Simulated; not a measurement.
# Dielectric response of KF (110) films, part 3 of 5

Wanted: ε of rocksalt KF (110) by finite fields on slabs, and the band edges against the vacuum where run.

Plane-wave DFT, LDA, built-in PAW (set soft_1); PAW set soft_1 (the session's first sound run).

So far, gap on the k-mesh (eV): step 2 (relaxation, 10 atoms, units 5) 4.88; step 3 (single point on the relaxed film, 10 atoms, units 5) 4.88; step 4 (single point, 10 atoms, units 5, field 0.1 V/Å) 4.54; step 5 (single point, 10 atoms, units 5, field -0.1 V/Å) 4.54.

**7. Relaxing in the field, 10 atoms, field 0.05 V/Å**

This step: plane-wave DFT, LDA, built-in PAW (set soft_1); PAW set soft_1.

Now the atoms may follow the field. A weak field makes forces of meV/Å to tens of meV/Å, so the force tolerance is set well below the usual one.

input.yaml

```yaml
crystal:
  lattice:
    - [3.78302128, 0.0, 0.0]
    - [0.0, 5.35, 0.0]
    - [0.0, 0.0, 25.5660425587]
  atoms:
    - { symbol: K, position: [0.5, 0.5, 0.3647354607] }
    - { symbol: F, position: [0.5, 0.0, 0.3661405056] }
    - { symbol: K, position: [0.0, 0.0, 0.4294679593] }
    - { symbol: F, position: [0.0, 0.5, 0.4286767638] }
    - { symbol: K, position: [0.5, 0.5, 0.5000000001] }
    - { symbol: F, position: [0.5, 0.0, 0.5000000005] }
    - { symbol: K, position: [0.0, 0.0, 0.5705320413] }
    - { symbol: F, position: [0.0, 0.5, 0.5713232353] }
    - { symbol: K, position: [0.5, 0.5, 0.6352645393] }
    - { symbol: F, position: [0.5, 0.0, 0.6338594941] }
kpoints:
  mp_grid: { grid: [8, 6, 1] }
hamiltonian:
  xc: lda
  pseudopotentials: { kind: paw, paw: { folder: soft_1 }, xc_functional: pbe }
scf:
  occupations: { method: fixed }
  convergence: { dr2_threshold: 1.0e-10 }
efield:
  axis: 3
  dipole_correction: true
  ramp_position: 0.97
  ramp_width: 0.06
  amplitude: 0.05
relax:
  f_tol: 0.0006
  max_steps: 70
output:
  write_potential: true
  write_density: true
  volumetric_format: npy
```

Started as:

```bash
> dft run input.yaml --threads 4 --pin off --max-ram 8192MiB --backend cpu --events-out ev --progress --plain --runs-dir out
```

Numbers of over 12 decimals in the logs are rounded to 6 here.

Output:

```text
[...]
Crystal: 10 atoms, lattice volume = 517.435 Å³
Basis set: ecut = 420 eV, 10061 PW (Γ)
Bands: 50, of which v1, the nominal top of the filled ones, is band 40 counted from 1 (39 counted from 0)
Symmetry: 4 space group operations
k-points: 20 of 48
[...]
SCF iter   1: F=—  HF=-11469.828720 eV  |F-HF|=—  |Δ(HF+E_count)|=         —  Δρ=5.65e-2  dr2=2.03e1  ethr=3.10e-3  p=0.056 e·Å  D=1.95e-2 V/Å  ΔV_dip=-0.50 eV  dr2_dipole=5.01e-4  V_vac-E_F(+/−)=13.89/13.23 eV  ⟨swp⟩=6.3  Hψ=3556  notcnv=0  defer=152
[...]
SCF iter  12: F=-11462.481846 eV  HF=-11462.481846 eV  |F-HF|=1.27e-11  |Δ(HF+E_count)|=  3.64e-10  Δρ=8.32e-8  dr2=1.62e-11  ethr=1.00e-12  p=0.027 e·Å  D=9.49e-3 V/Å  ΔV_dip=-0.24 eV  dr2_dipole=1.08e-15  V_vac-E_F(+/−)=6.37/5.45 eV  ⟨swp⟩=6.5  Hψ=5032  notcnv=0
SCF 1 converged in 12 iterations: F = -11462.481846 eV  dr2 = 1.62e-11
[...]
relax step   1: F+E_penalty+E_count = -11462.48184609 eV  Δ(F+E_penalty+E_count) = +0.000e0 eV  max|allowed force component| = 2.885e-2 eV/Å  Δτ_max = 0.0000 Å  (12 SCF iters, accepted)
[...]
SCF iter   9: F=-11462.481593 eV  HF=-11462.481593 eV  |F-HF|=2.91e-11  |Δ(HF+E_count)|=  1.51e-10  Δρ=7.85e-8  dr2=1.45e-11  ethr=1.00e-12  p=0.069 e·Å  D=2.43e-2 V/Å  ΔV_dip=-0.62 eV  dr2_dipole=5.00e-13  V_vac-E_F(+/−)=6.23/5.68 eV  ⟨swp⟩=6.0  Hψ=4599  notcnv=0
SCF 2 converged in 9 iterations: F = -11462.481593 eV  dr2 = 1.45e-11
relax step   2: F+E_penalty+E_count = -11462.48159309 eV  Δ(F+E_penalty+E_count) = +2.530e-4 eV  max|allowed force component| = 3.540e-2 eV/Å  Δτ_max = 0.0186 Å  (9 SCF iters, rejected (line search))
SCF iter   1: F=—  HF=-11462.482930 eV  |F-HF|=—  |Δ(HF+E_count)|=         —  Δρ=3.21e-4  dr2=1.11e-3  ethr=1.60e-5  p=0.069 e·Å  D=2.43e-2 V/Å  ΔV_dip=-0.62 eV  dr2_dipole=2.73e-4  V_vac-E_F(+/−)=6.23/5.68 eV  ⟨swp⟩=5.0  Hψ=2306  notcnv=0  defer=160
[...]
SCF iter   8: F=-11462.482343 eV  HF=-11462.482343 eV  |F-HF|=5.82e-11  |Δ(HF+E_count)|=   1.15e-9  Δρ=1.34e-7  dr2=5.00e-11  ethr=1.00e-12  p=0.047 e·Å  D=1.64e-2 V/Å  ΔV_dip=-0.42 eV  dr2_dipole=1.46e-12  V_vac-E_F(+/−)=6.33/5.58 eV  ⟨swp⟩=5.0  Hψ=5079  notcnv=0
SCF 3 converged in 8 iterations: F = -11462.482343 eV  dr2 = 5.00e-11
relax step   3: F+E_penalty+E_count = -11462.48234295 eV  Δ(F+E_penalty+E_count) = -4.969e-4 eV  max|allowed force component| = 2.307e-3 eV/Å  Δτ_max = 0.0073 Å  (8 SCF iters, accepted)
[...]
relax step   4: F+E_penalty+E_count = -11462.48234485 eV  Δ(F+E_penalty+E_count) = -1.896e-6 eV  max|allowed force component| = 6.915e-4 eV/Å  Δτ_max = 0.0006 Å  (6 SCF iters, accepted)
SCF iter   1: F=—  HF=-11462.482345 eV  |F-HF|=—  |Δ(HF+E_count)|=         —  Δρ=4.41e-6  dr2=1.73e-7  ethr=2.64e-9  p=0.047 e·Å  D=1.65e-2 V/Å  ΔV_dip=-0.42 eV  dr2_dipole=2.59e-9  V_vac-E_F(+/−)=6.33/5.58 eV  ⟨swp⟩=2.0  Hψ=2057  notcnv=0  defer=125
[...]
SCF iter   5: F=-11462.482345 eV  HF=-11462.482345 eV  |F-HF|=1.27e-11  |Δ(HF+E_count)|=  5.64e-11  Δρ=7.76e-8  dr2=1.60e-11  ethr=1.00e-12  p=0.047 e·Å  D=1.65e-2 V/Å  ΔV_dip=-0.42 eV  dr2_dipole=1.34e-14  V_vac-E_F(+/−)=6.33/5.58 eV  ⟨swp⟩=6.0  Hψ=4565  notcnv=0
SCF 5 converged in 5 iterations: F = -11462.482345 eV  dr2 = 1.60e-11
relax step   5: F+E_penalty+E_count = -11462.48234502 eV  Δ(F+E_penalty+E_count) = -1.678e-7 eV  max|allowed force component| = 9.067e-5 eV/Å  Δτ_max = 0.0002 Å  (5 SCF iters, accepted)
NSCF: frozen V_eff on 20 k-points
[...]
SCF converged after 5 iterations
[...]
Free energy (F): -11462.482345 eV
[...]
Internal energy: -11462.482345 eV  (E = F + TS)
E sigma→0 (E₀):  -11462.482345 eV
Fermi energy:    -3.167341 eV
Dipole field:    D = 0.016471 V/Å  (p = 0.047100 e·Å, saw-weighted, corrected)
Work function:   not extracted (applied field tilts the vacuum); planar V_es + V_field profile in the machine report
[...]
--- Forces (eV/Å), atoms counted from 1 ---
  atom   1  K      0.00000000     0.00000000    -0.00008532
  atom   2  F      0.00000000     0.00000000    -0.00008594
  atom   3  K      0.00000000     0.00000000     0.00000647
  atom   4  F      0.00000000     0.00000000     0.00005041
  atom   5  K      0.00000000     0.00000000    -0.00010356
  atom   6  F      0.00000000     0.00000000    -0.00004639
  atom   7  K      0.00000000     0.00000000    -0.00002092
  atom   8  F      0.00000000     0.00000000     0.00002142
  atom   9  K      0.00000000     0.00000000    -0.00006314
  atom  10  F      0.00000000     0.00000000    -0.00007554
  max |Σ_I F_I| component: 4.03e-4 eV/Å
--- Band table (eV; the first three rows and the last of 20) ---
  k-point 0: bands = [... 36 lower, -3.3416, -3.2707, -3.2465, -3.1673, 1.6832, 1.8984, 2.7563, 3.2620, ... 6 higher]
  k-point 1: bands = [... 36 lower, -3.4434, -3.2751, -3.2522, -3.1730, 1.8581, 2.0552, 2.9180, 3.4493, ... 6 higher]
  k-point 2: bands = [... 36 lower, -3.4603, -3.2855, -3.2637, -3.1842, 2.3003, 2.4696, 3.3701, 3.9388, ... 6 higher]
  k-point 19: bands = [... 36 lower, -3.4609, -3.3605, -3.2992, -3.2400, 4.4103, 4.5230, 4.9583, 5.0021, ... 6 higher]
--- Relaxed structure (5 steps of the walk, 4 accepted, 0 SCFs on fresh bases) ---
  F+E_penalty+E_count = -11462.48234502 eV   max|allowed force component| = 9.067e-5 eV/Å
  atoms:
    - { symbol: K, position: [0.500000, 0.500000, 0.364997] }
    - { symbol: F, position: [0.500000, 0.0, 0.365857] }
    - { symbol: K, position: [0.0, 0.0, 0.429406] }
    - { symbol: F, position: [0.0, 0.500000, 0.428737] }
    - { symbol: K, position: [0.500000, 0.500000, 0.500256] }
    - { symbol: F, position: [0.500000, 0.0, 0.499741] }
    - { symbol: K, position: [0.0, 0.0, 0.570486] }
    - { symbol: F, position: [0.0, 0.500000, 0.571394] }
    - { symbol: K, position: [0.500000, 0.500000, 0.635538] }
    - { symbol: F, position: [0.500000, 0.0, 0.633588] }
```

The job ended after 41 s (4 threads of Arm Neoverse V2, shared host; peak memory 0.95 GiB; 2.7 min of CPU time).

Relaxation path:

```tsv
step	energy less that of the first step (eV)	largest force component (eV/Å)
1	0.0000	0.0289
2	0.0003	0.0354
3	-0.0005	0.0023
4	-0.0005	0.0007
5	-0.0005	0.0001
```

Relaxation step 2 was tried and not accepted.

The run keeps the 4 symmetry operations that it works with, so distortions that break them were not tested.

The relaxed structure:

```cif
data_structure
_symmetry_space_group_name_H-M 'P 1'
_symmetry_Int_Tables_number 1
_cell_length_a 3.7830
_cell_length_b 5.3500
_cell_length_c 25.5660
_cell_angle_alpha 90.000
_cell_angle_beta 90.000
_cell_angle_gamma 90.000
_cell_volume 517.44
loop_
_atom_site_label
_atom_site_type_symbol
_atom_site_fract_x
_atom_site_fract_y
_atom_site_fract_z
_atom_site_occupancy
K1 K 0.50000 0.50000 0.36500 1
F2 F 0.50000 0.00000 0.36586 1
K3 K 0.00000 0.00000 0.42941 1
F4 F 0.00000 0.50000 0.42874 1
K5 K 0.50000 0.50000 0.50026 1
F6 F 0.50000 0.00000 0.49974 1
K7 K 0.00000 0.00000 0.57049 1
F8 F 0.00000 0.50000 0.57139 1
K9 K 0.50000 0.50000 0.63554 1
F10 F 0.50000 0.00000 0.63359 1
```

Numbers from this step:

```yaml
gap_on_the_k_mesh: 4.851 eV
dipole_along_the_normal: 0.04710 e·Å
```

The relaxation took 5 steps and lowered the energy by 5.0e-4 eV; the largest force on the free atoms ends at 9.1e-5 eV/Å.

The dipole is 0.0471 e·Å, and the gap on the mesh 4.851 eV.

**8. Field on, atoms free, 10 atoms, field -0.05 V/Å**

The opposite sign, again from the field-free geometry; the difference of the two cancels what relaxes without a field.

input.yaml, as its differences from that of step 7:

```diff
@@ -29,3 +29,3 @@
   ramp_width: 0.06
-  amplitude: 0.05
+  amplitude: -0.05
 relax:
```

Output:

```text
[...]
Crystal: 10 atoms, lattice volume = 517.435 Å³
Basis set: ecut = 420 eV, 10061 PW (Γ)
Bands: 50, of which v1, the nominal top of the filled ones, is band 40 counted from 1 (39 counted from 0)
Symmetry: 4 space group operations
k-points: 20 of 48
[...]
- { symbol: F, position: [0.500000, 0.0, 0.366413] }
    - { symbol: K, position: [0.0, 0.0, 0.429516] }
    - { symbol: F, position: [0.0, 0.500000, 0.428605] }
    - { symbol: K, position: [0.500000, 0.500000, 0.499743] }
    - { symbol: F, position: [0.500000, 0.0, 0.500260] }
    - { symbol: K, position: [0.0, 0.0, 0.570595] }
    - { symbol: F, position: [0.0, 0.500000, 0.571262] }
    - { symbol: K, position: [0.500000, 0.500000, 0.635001] }
    - { symbol: F, position: [0.500000, 0.0, 0.634144] }
[key lines of the parts left out:]
SCF converged after 5 iterations
Free energy (F): -11462.482345 eV
Fermi energy:    -3.167306 eV
Dipole field:    D = -0.016478 V/Å  (p = -0.047119 e·Å, saw-weighted, corrected)
```

Elapsed: 41 s, on 4 threads; peak memory 0.96 GiB; 2.7 min of CPU time.

The steps of the relaxation:

```tsv
step	energy less that of the first step (eV)	largest force component (eV/Å)
1	0.0000	0.0289
2	0.0003	0.0354
3	-0.0005	0.0028
4	-0.0005	0.0006
5	-0.0005	0.0001
```

Relaxation step 2 was tried and not accepted.

The run keeps the 4 symmetry operations that it works with, so distortions that break them were not tested.

Final coordinates:

```cif
data_structure
_symmetry_space_group_name_H-M 'P 1'
_symmetry_Int_Tables_number 1
_cell_length_a 3.7830
_cell_length_b 5.3500
_cell_length_c 25.5660
_cell_angle_alpha 90.000
_cell_angle_beta 90.000
_cell_angle_gamma 90.000
_cell_volume 517.44
loop_
_atom_site_label
_atom_site_type_symbol
_atom_site_fract_x
_atom_site_fract_y
_atom_site_fract_z
_atom_site_occupancy
K1 K 0.50000 0.50000 0.36446 1
F2 F 0.50000 0.00000 0.36641 1
K3 K 0.00000 0.00000 0.42952 1
F4 F 0.00000 0.50000 0.42860 1
K5 K 0.50000 0.50000 0.49974 1
F6 F 0.50000 0.00000 0.50026 1
K7 K 0.00000 0.00000 0.57060 1
F8 F 0.00000 0.50000 0.57126 1
K9 K 0.50000 0.50000 0.63500 1
F10 F 0.50000 0.00000 0.63414 1
```

The relaxation took 5 steps and lowered the energy by 5.0e-4 eV; the largest force on the free atoms ends at 1.3e-4 eV/Å.

The dipole is -0.0471 e·Å, and the gap on the mesh 4.851 eV.

**9. Response with the atoms relaxed, 10 atoms, units 5**

This step: plane-wave DFT, LDA, built-in PAW (set soft_1); response to a field along the normal, atoms relaxed; PAW set soft_1.

The two relaxed runs give the static response.

This step gave:

```yaml
equivalent_conductor_thickness_p_eps_0ae: 8.424 Å
distance_between_the_outer_atoms: 6.917 Å
```

Local field over the applied field, running mean. From the potentials at -0.05 and 0.05 V/Å; running mean over 1.892 Å, taken twice. Local field over applied field against z:

```tsv
z (Å)	local field over applied field
4.5	1.000
5.0	0.999
5.5	0.998
6.0	0.994
6.5	0.990
7.0	0.960
7.5	0.798
8.0	0.554
8.5	0.184
9.0	-0.0769
9.5	-0.109
10.0	0.0416
10.5	0.364
11.0	0.474
11.5	0.425
12.0	0.131
12.5	-0.0797
13.0	-0.0861
13.5	0.0817
14.0	0.399
14.5	0.476
15.0	0.390
15.5	0.0826
16.0	-0.101
16.5	-0.0903
17.0	0.133
17.5	0.514
18.0	0.770
18.5	0.945
19.0	0.992
19.5	0.993
20.0	0.998
20.5	0.999
21.0	1.000
```

The induced dipole is that of a conductor 8.42 Å thick.

**10. Relaxation, 16 atoms, units 8**

This step: plane-wave DFT, LDA, built-in PAW (set soft_1); PAW set soft_1.

System of this step: KF (110), 8 units. The cell holds 16 atoms: 8 K and 8 F. Cell: a = 3.783 Å, b = 5.350 Å, c = 31.241 Å, α = 90.0°, β = 90.0°, γ = 90.0°. It derives from KF (rocksalt KF). Vacuum lies along c.

The next thickness, treated alike, so that differences show the interior and the faces cancel.

input.yaml

```yaml
crystal:
  lattice:
    - [3.78302128, 0.0, 0.0]
    - [0.0, 5.35, 0.0]
    - [0.0, 0.0, 31.2405744777]
  atoms:
    - { symbol: K, position: [0.5, 0.5, 0.2880868918] }
    - { symbol: F, position: [0.5, 0.0, 0.2880868918] }
    - { symbol: K, position: [0.0, 0.0, 0.3486334942] }
    - { symbol: F, position: [0.0, 0.5, 0.3486334942] }
    - { symbol: K, position: [0.5, 0.5, 0.4091800965] }
    - { symbol: F, position: [0.5, 0.0, 0.4091800965] }
    - { symbol: K, position: [0.0, 0.0, 0.4697266988] }
    - { symbol: F, position: [0.0, 0.5, 0.4697266988] }
    - { symbol: K, position: [0.5, 0.5, 0.5302733012] }
    - { symbol: F, position: [0.5, 0.0, 0.5302733012] }
    - { symbol: K, position: [0.0, 0.0, 0.5908199035] }
    - { symbol: F, position: [0.0, 0.5, 0.5908199035] }
    - { symbol: K, position: [0.5, 0.5, 0.6513665058] }
    - { symbol: F, position: [0.5, 0.0, 0.6513665058] }
    - { symbol: K, position: [0.0, 0.0, 0.7119131082] }
    - { symbol: F, position: [0.0, 0.5, 0.7119131082] }
kpoints:
  mp_grid: { grid: [8, 6, 1] }
hamiltonian:
  xc: lda
  pseudopotentials: { kind: paw, paw: { folder: soft_1 }, xc_functional: pbe }
scf:
  occupations: { method: fixed }
  convergence: { dr2_threshold: 1.0e-09 }
efield:
  axis: 3
  dipole_correction: true
  ramp_position: 0.97
  ramp_width: 0.06
relax:
  f_tol: 0.003
  max_steps: 100
output:
  write_potential: true
  write_density: true
  volumetric_format: npy
```

Output:

```text
[...]
Crystal: 16 atoms, lattice volume = 632.283 Å³
Basis set: ecut = 420 eV, 12293 PW (Γ)
Bands: 80, of which v1, the nominal top of the filled ones, is band 64 counted from 1 (63 counted from 0)
Symmetry: 4 space group operations
k-points: 20 of 48
[...]
- { symbol: K, position: [0.5, 0.5, 0.528192] }
    - { symbol: F, position: [0.5, 0.0, 0.529083] }
    - { symbol: K, position: [0.0, 0.0, 0.584998] }
    - { symbol: F, position: [0.0, 0.5, 0.583980] }
    - { symbol: K, position: [0.5, 0.5, 0.642628] }
    - { symbol: F, position: [0.5, 0.0, 0.643973] }
    - { symbol: K, position: [0.0, 0.0, 0.695882] }
    - { symbol: F, position: [0.0, 0.5, 0.694256] }
[key lines of the parts left out:]
SCF converged after 6 iterations
Free energy (F): -18340.779979 eV
Fermi energy:    -2.349070 eV
Dipole field:    D = -0.000003 V/Å  (p = -0.000011 e·Å, saw-weighted, corrected)
Work function:   Φ+ = 6.0077 eV   Φ− = 6.0076 eV
```

Run time: 2.1 min. Hardware: 4 threads; peak memory 1.5 GiB.

The steps of the relaxation:

```tsv
step	energy less that of the first step (eV)	largest force component (eV/Å)
1	0.0000	0.4361
2	-0.2343	0.1773
3	-0.3399	0.0724
4	-0.3731	0.0779
5	-0.3789	0.0131
6	-0.3790	0.0017
```

Forces are held to the 4 operations that the run works with; a distortion that breaks them can't arise in this run.

The atoms that moved most (Å):

```tsv
atom	dx	dy	dz	length
F2	0.000	0.000	0.552	0.552
F16	0.000	0.000	-0.552	0.552
K15	0.000	0.000	-0.501	0.501
K1	0.000	0.000	0.501	0.501
K3	0.000	0.000	0.273	0.273
K13	0.000	0.000	-0.273	0.273
F14	0.000	0.000	-0.231	0.231
F4	0.000	0.000	0.231	0.231
```

The relaxation took 6 steps and lowered the energy by 0.38 eV; the largest force on the free atoms ends at 0.0017 eV/Å.

The gap is 4.98 eV, with the valence edge 6.01 eV and the conduction edge 1.02 eV under the upper vacuum level.

**11. Single point on the relaxed film, 16 atoms, units 8**

The next thickness, treated alike, so that differences show the interior and the faces cancel.

input.yaml, the sections that differ from step 10:

```yaml
crystal:
  lattice:
    - [3.78302128, 0.0, 0.0]
    - [0.0, 5.35, 0.0]
    - [0.0, 0.0, 31.2405744777]
  atoms:
    - { symbol: K, position: [0.5, 0.5, 0.3041168793] }
    - { symbol: F, position: [0.5, 0.0, 0.3057441049] }
    - { symbol: K, position: [0.0, 0.0, 0.3573722279] }
    - { symbol: F, position: [0.0, 0.5, 0.3560261033] }
    - { symbol: K, position: [0.5, 0.5, 0.4150020999] }
    - { symbol: F, position: [0.5, 0.0, 0.4160208746] }
    - { symbol: K, position: [0.0, 0.0, 0.4718084926] }
    - { symbol: F, position: [0.0, 0.5, 0.4709177491] }
    - { symbol: K, position: [0.5, 0.5, 0.5281920046] }
    - { symbol: F, position: [0.5, 0.0, 0.5290827155] }
    - { symbol: K, position: [0.0, 0.0, 0.5849977886] }
    - { symbol: F, position: [0.0, 0.5, 0.5839796793] }
    - { symbol: K, position: [0.5, 0.5, 0.6426277738] }
    - { symbol: F, position: [0.5, 0.0, 0.6439731079] }
    - { symbol: K, position: [0.0, 0.0, 0.6958824545] }
    - { symbol: F, position: [0.0, 0.5, 0.6942559442] }
output:
  eigenvalues: true
  write_potential: true
  write_density: true
  volumetric_format: npy
  elf: true
# kpoints, hamiltonian, scf, efield: as in step 10
# relax: removed
```

Output:

```text
[...]
Crystal: 16 atoms, lattice volume = 632.283 Å³
Basis set: ecut = 420 eV, 12293 PW (Γ)
Bands: 80, of which v1, the nominal top of the filled ones, is band 64 counted from 1 (63 counted from 0)
Symmetry: 4 space group operations
k-points: 20 of 48
[...]
k-point 1: bands = [... 60 lower, -2.5074, -2.5044, -2.3554, -2.3548, 2.8106, 2.8418, 3.7514, 3.9922, ... 12 higher]
  k-point 2: bands = [... 60 lower, -2.5162, -2.5149, -2.3667, -2.3663, 3.2526, 3.2678, 4.2895, 4.5110, ... 12 higher]
  k-point 19: bands = [... 60 lower, -2.5492, -2.5491, -2.4076, -2.4076, 5.3508, 5.3509, 5.8725, 5.8725, ... 12 higher]
[key lines of the parts left out:]
SCF converged after 11 iterations
Free energy (F): -18340.779979 eV
Fermi energy:    -2.349064 eV
Dipole field:    D = -0.000003 V/Å  (p = -0.000011 e·Å, saw-weighted, corrected)
Work function:   Φ+ = 6.0077 eV   Φ− = 6.0076 eV
```

Elapsed: 36 s, on 4 threads; peak memory 1.8 GiB.

The gap is 4.98 eV, with the valence edge 6.01 eV and the conduction edge 1.02 eV under the upper vacuum level.

**12. Atoms held, 16 atoms, units 8, field 0.1 V/Å**

input.yaml, as its differences from that of step 11:

```diff
@@ -29,3 +29,3 @@
   occupations: { method: fixed }
-  convergence: { dr2_threshold: 1.0e-09 }
+  convergence: { dr2_threshold: 1.0e-10 }
 efield:
@@ -35,4 +35,4 @@
   ramp_width: 0.06
+  amplitude: 0.1
 output:
-  eigenvalues: true
   write_potential: true
@@ -40,2 +40 @@
   volumetric_format: npy
-  elf: true
```

Output:

```text
[...]
Crystal: 16 atoms, lattice volume = 632.283 Å³
Basis set: ecut = 420 eV, 12293 PW (Γ)
Bands: 80, of which v1, the nominal top of the filled ones, is band 64 counted from 1 (63 counted from 0)
Symmetry: 4 space group operations
k-points: 20 of 48
[...]
k-point 0: bands = [... 60 lower, -2.6337, -2.2240, -2.2075, -2.0633, 2.2397, 3.0278, 3.1888, 3.6229, ... 12 higher]
  k-point 1: bands = [... 60 lower, -2.6394, -2.3099, -2.2273, -2.0690, 2.4005, 3.2130, 3.3494, 3.8430, ... 12 higher]
  k-point 2: bands = [... 60 lower, -2.6506, -2.5011, -2.2371, -2.0803, 2.8250, 3.6675, 3.7942, 4.4425, ... 12 higher]
  k-point 19: bands = [... 60 lower, -2.7021, -2.5511, -2.2670, -2.1139, 4.9705, 5.5464, 5.6547, 5.7257, ... 12 higher]
[key lines of the parts left out:]
SCF converged after 12 iterations
Free energy (F): -18340.784222 eV
Fermi energy:    -2.063253 eV
Dipole field:    D = 0.024290 V/Å  (p = 0.084873 e·Å, saw-weighted, corrected)
```

It took 39 s on 4 threads; peak memory 1.8 GiB; 2.5 min of CPU time.

The dipole is 0.0849 e·Å, and the gap on the mesh 4.303 eV.

**13. Single point, 16 atoms, units 8, field -0.1 V/Å**

input.yaml, as its differences from that of step 12:

```diff
@@ -35,3 +35,3 @@
   ramp_width: 0.06
-  amplitude: 0.1
+  amplitude: -0.1
 output:
```

Output:

```text
[...]
Crystal: 16 atoms, lattice volume = 632.283 Å³
Basis set: ecut = 420 eV, 12293 PW (Γ)
Bands: 80, of which v1, the nominal top of the filled ones, is band 64 counted from 1 (63 counted from 0)
Symmetry: 4 space group operations
k-points: 20 of 48
[...]
k-point 0: bands = [... 60 lower, -2.6336, -2.2241, -2.2075, -2.0633, 2.2396, 3.0278, 3.1897, 3.6231, ... 12 higher]
  k-point 1: bands = [... 60 lower, -2.6393, -2.3100, -2.2274, -2.0690, 2.4004, 3.2130, 3.3504, 3.8431, ... 12 higher]
  k-point 2: bands = [... 60 lower, -2.6506, -2.5011, -2.2371, -2.0804, 2.8248, 3.6676, 3.7953, 4.4425, ... 12 higher]
  k-point 19: bands = [... 60 lower, -2.7020, -2.5511, -2.2670, -2.1139, 4.9704, 5.5464, 5.6546, 5.7258, ... 12 higher]
[key lines of the parts left out:]
SCF converged after 12 iterations
Free energy (F): -18340.784224 eV
Fermi energy:    -2.063303 eV
Dipole field:    D = -0.024296 V/Å  (p = -0.084894 e·Å, saw-weighted, corrected)
```

It took 37 s on 4 threads; peak memory 1.8 GiB.

The dipole is -0.0849 e·Å, and the gap on the mesh 4.303 eV.

[end of part 3 of 5]

[Logs are printed without paths, hosts, clocks, repeated set-up lines and the standing remarks that a program may print on its own settings, such as how far it seeks lower states.]

[Hosts, paths, dates, database ids (printed as entryN), source tags and the programs' standing remarks are cut or masked in the printed files.]

[Maps of the electrostatic potential energy from the program leave out the sawtooth potential of an applied field or a dipole correction, so their vacuum need not be flat; planar profiles and work functions include it.]
